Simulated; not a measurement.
# Simulated STM of Cr monolayer on Mo(100), started ferromagnetic, part 3 of 3

Aim: Tersoff-Hamann images and vacuum spectra of Cr monolayer on Mo(100), started ferromagnetic.

Plane-wave DFT, PBE, built-in PAW (the session's first sound run).

So far, work function, upper face (eV): step 2 (relaxing the slab, PBE) 3.93; step 3 (images and spectra, PBE) 3.93; step 4 (another functional: hamiltonian.xc = "r2scan") 4.00.

## 5. Another functional: hamiltonian.xc = "rpbe" (continued)

Tip height over the top atom over a1 and a2. Constant current at the density 4.373e-04 e/Å^3, sample bias +0.4 V, tip polarisation 0.4 along the up spin.

Ten even steps from '0' (2.82 Å) to '9' (3.14 Å), each cell a mean:
```
999987654321100000112345678999
999887654332110001123345678899
888776654332221112223345667788
777666554433333333333445566677
666555544444444444444444555566
444444444555555555555544444444
333333445566677777666554433333
222233445667788888776654433222
011123345677889998877654332111
000122345678899999887654322100
000112345678999999987654321100
000112345678999999987654321100
001123345678899999887654332110
112223345667788888776654332221
333333445566677777666554433333
444444444555566666555544444444
555555544444444444444444555555
777666554433333333333445566677
888776654433222222233445667788
998877654332111011123345677889
999887654322100000122345678899
999987654321100000112345678999
```
Columns: a1 from 0 to 0.967; rows upwards: a2 from 0 to 0.967.

Site moment by atom:

| atom | site moment (μB) |
| --- | --- |
| Mo1 | -0.29 |
| Mo2 | -0.29 |
| Mo3 | 0.09 |
| Mo4 | 0.09 |
| Mo5 | -0.08 |
| Mo6 | -0.08 |
| Mo7 | 0.15 |
| Mo8 | 0.15 |
| Mo9 | -0.54 |
| Mo10 | -0.54 |
| Cr11 | 2.52 |
| Cr12 | 2.52 |

The work function comes to 3.81 eV, -0.12 eV from the first level.

## 6. A changed input

This step: plane-wave DFT, PBE, built-in PAW; Tersoff-Hamann images.

A run with a changed input: it repeats the earlier run that gave the images with kpoints.mp_grid.grid from [14, 14, 1] to [4, 4, 1]; its output block differs too.

File input.yaml:

```yaml
crystal:
  lattice:
    - [4.4547727215, 0.0, 0.0]
    - [0.0, 4.4547727215, 0.0]
    - [0.0, 0.0, 24.7829545455]
  atoms:
    - { symbol: Mo, position: [0.0, 0.5, 0.3429776698] }
    - { symbol: Mo, position: [0.5, 0.0, 0.3429776698] }
    - { symbol: Mo, position: [0.0, 0.0, 0.4065294145] }
    - { symbol: Mo, position: [0.5, 0.5, 0.4065294145] }
    - { symbol: Mo, position: [0.0, 0.5, 0.46991321] }
    - { symbol: Mo, position: [0.5, 0.0, 0.46991321] }
    - { symbol: Mo, position: [0.0, 0.0, 0.5334355343] }
    - { symbol: Mo, position: [0.5, 0.5, 0.5334355343] }
    - { symbol: Mo, position: [0.0, 0.5, 0.5982912109] }
    - { symbol: Mo, position: [0.5, 0.0, 0.5982912109] }
    - { symbol: Cr, position: [0.0, 0.0, 0.652089763], spin: 3.0 }
    - { symbol: Cr, position: [0.5, 0.5, 0.652089763], spin: 3.0 }
magnetization:
  spin_polarized: true
kpoints:
  mp_grid: { grid: [4, 4, 1] }
hamiltonian:
  xc: pbe
scf:
  occupations: { method: fermi_dirac, width: 0.05 }
  convergence: { dr2_threshold: 1.0e-09 }
  n_extra_bands: 25
efield:
  axis: 3
  dipole_correction: true
  ramp_position: 0.97
  ramp_width: 0.06
output:
  band_densities: [{ e_range: [-0.4, 0] }, { e_range: [0, 0.4] }]
  write_potential: true
  write_density: true
  volumetric_format: npy
```

Command:

```
$ dft run input.yaml --threads 4 --pin off --max-ram 12288MiB --backend cpu --events-out ev --progress --plain --runs-dir out
```

Elapsed: 22 s, on 4 threads of Intel Xeon 6975P-C (Granite Rapids), shared host; peak memory 1.7 GiB; 78 s of CPU time.

| quantity | this run | earlier run | difference |
| --- | --- | --- | --- |
| work function, upper face (eV) | 3.941 | 3.928 | 0.013 |
| dipole along the normal (e·Å) | 0.001801 | -0.001184 | 0.0030 |
| total moment (μB) | 3.417 | 3.799 | -0.38 |
| decay constant at -0.4 V (Å⁻¹) | 1.049 | 1.026 | 0.023 |
| corrugation at -0.4 V, setpoint from 3 Å (Å) | 0.01896 | 0.1746 | -0.16 |
| corrugation at -0.4 V, setpoint from 3 Å, polarised tip (Å) | 0.09456 | 0.2134 | -0.12 |
| decay constant at +0.4 V (Å⁻¹) | 1.069 | 1.114 | -0.045 |
| corrugation at +0.4 V, setpoint from 3 Å (Å) | 0.2830 | 0.2305 | 0.053 |

What moves beyond 0.01 in its unit (for the dipole 0.5 % and 5e-5 e·Å, for corrugations under 0.1 Å a tenth of their size): dipole along the normal (+0.00298 e·Å), total moment (-0.382 μB), corrugation at -0.4 V, setpoint from 3 Å (-0.156 Å), corrugation at -0.4 V, setpoint from 3 Å, polarised tip (-0.119 Å) and corrugation at +0.4 V, setpoint from 3 Å (+0.0526 Å), among others.

The change shows in the results, which are not taken further.

## 7. The same run with other settings

An input spoilt on purpose, to show how the run answers: it repeats the earlier run that gave the images with efield.ramp_width from 0.06 to 0.9, and scf.max_iter set to 50; its output block differs too.

Edit input.yaml of step 6 so:

```diff
@@ -21,3 +21,3 @@
 kpoints:
-  mp_grid: { grid: [4, 4, 1] }
+  mp_grid: { grid: [14, 14, 1] }
 hamiltonian:
@@ -28,2 +28,3 @@
   n_extra_bands: 25
+  max_iter: 50
 efield:
@@ -32,3 +33,3 @@
   ramp_position: 0.97
-  ramp_width: 0.06
+  ramp_width: 0.9
 output:
```

It took 0.46 s on 4 threads; peak memory 1.5 GiB.

The input was rejected at the start.

The program's message: “Error: efield: ion 0 (Mo) at fractional coordinate 0.3430 along the field axis lies inside the sawtooth ramp with 2 of the planes that the density is read on at each end, [0.9589, 0.8811] — the ramp m …”

The fault put into the input: a ramp so wide that it reaches the atoms.

## 8. Summary of results

```json
{
  "work function": "3.93 eV",
  "filled states, sample bias -0.05 V, setpoint the mean density at 3 Å": "corrugation 0.19 Å, highest over Cr",
  "filled states, sample bias -0.05 V, setpoint the mean density at 4.5 Å": "corrugation 0.051 Å, highest over Cr",
  "filled states, sample bias -0.4 V, setpoint the mean density at 3 Å": "corrugation 0.17 Å, highest over Cr",
  "filled states, sample bias -0.4 V, setpoint the mean density at 4.5 Å": "corrugation 0.039 Å, highest over Cr",
  "filled states, sample bias -1.2 V, setpoint the mean density at 3 Å": "corrugation 0.083 Å, highest over Cr",
  "filled states, sample bias -1.2 V, setpoint the mean density at 4.5 Å": "corrugation 0.016 Å, highest over Cr",
  "empty states, sample bias +0.05 V, setpoint the mean density at 3 Å": "corrugation 0.22 Å, highest over Cr",
  "empty states, sample bias +0.05 V, setpoint the mean density at 4.5 Å": "corrugation 0.063 Å, highest over Cr",
  "empty states, sample bias +0.4 V, setpoint the mean density at 3 Å": "corrugation 0.23 Å, highest over Cr",
  "empty states, sample bias +0.4 V, setpoint the mean density at 4.5 Å": "corrugation 0.078 Å, highest over Cr",
  "empty states, sample bias +1.2 V, setpoint the mean density at 3 Å": "corrugation 0.19 Å, highest over Cr",
  "empty states, sample bias +1.2 V, setpoint the mean density at 4.5 Å": "corrugation 0.040 Å, highest over Cr"
}
```

The bright spots lie over Cr in the filled states and over Cr in the empty states, with corrugations from 0.016 to 0.23 Å. Between 3 and 5 Å the density falls as exp(−2κz) with κ from 0.95 to 1.11 Å⁻¹, so the current drops by a factor of 6.7 to 9.3 per ångström. A spin-polarised tip changes the corrugation; over all biases run the largest change is from 0.23 to 0.31 Å. Windows of 0.1 eV or less hold few states of the mesh, so their images are sensitive to sampling. The Tersoff-Hamann model takes an s-wave tip and leaves out forces between tip and sample. The in-plane cell was held at the value typed in, not relaxed. The magnetic order is the one reached from the typed start; other orders were not compared. Spin-orbit coupling is left out, which matters for the bands of elements this heavy.

[Logs are printed without paths, hosts, clocks, repeated set-up lines and the standing remarks that a program may print on its own settings, such as how far it seeks lower states.]

[Hosts, paths, dates, database ids (printed as entryN), source tags and the programs' standing remarks are cut or masked in the printed files.]
